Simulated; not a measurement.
# Gate voltage at the highest density: 1T-ZrS2 bilayer, AA

A layer charged from two gates alike needs a voltage that grows with the carrier density; the slope is e over the total capacitance.

Set-up. Plane waves with PAW datasets (the program's set soft_2), PBE-D3(BJ); isolated slab, charged sheets 5 Å from the outer atoms behind model barriers, atoms held, Fermi-Dirac smearing of 0.02585 eV. The voltage is that of the gates (their mean) against the layer's Fermi level, from the uncharged case, which has a gap of 1.01 eV.

| run | added electrons (10¹³ per cm²) | gate voltage (V) |
| --- | --- | --- |
| run 1 | 0.50 | 0.67 |
| run 2 | 2.00 | 1.26 |
| run 3 | 6.00 | ? |

**Question.** What value belongs in the row marked “?”, and how far can the other rows tell?

Two rows fix a line: slope = (1.26 − 0.67) / (2.00 − 0.50) = 0.3933, intercept 0.4734. The capacitance is 1.602/0.3933 = 4.07 µF/cm², against 3.54 µF/cm² for plates 5 Å apart in vacuum on both sides; it is the larger, as where the added charge has its centre outside the outer atoms (not examined here). The intercept is mostly the shift of the Fermi level from inside the gap to the band edge. At 6.00 it gives 0.3933 × 6.00 + 0.4734 = 2.83 V, beyond the rows fitted. Rounding of the rows alone allows about ±0.032 V there; two rows can't show whether the line holds.

The run itself gives 2.77 V: a miss of −0.06 V, or 2.2 % of the value. The capacitance rises a little towards the highest density.

Caveats: The gates are model sheets, not atoms, and low densities sample few k-points.

Measured cost of this study's runs, whether or not they are used above (PBE-D3(BJ), ZrS2, 6 atoms, cutoff 420 eV), all on 8 threads of Arm Neoverse V1, shared host:

| run | charge | k-mesh | wall time |
| --- | --- | --- | --- |
| cell relaxation | 0 | 12×12×1 | 24 s |
| SCF, bands and DOS | 0 | 48×48×1 | 86 s |
| SCF | -0.00574 | 48×48×1 | 1.7 min |
| SCF | +0.00574 | 48×48×1 | 98 s |
| SCF | -0.02296 | 48×48×1 | 93 s |
| SCF | +0.02296 | 48×48×1 | 90 s |
| SCF, bands and DOS | -0.068882 | 48×48×1 | 98 s |
| SCF, bands and DOS | +0.068882 | 48×48×1 | 95 s |
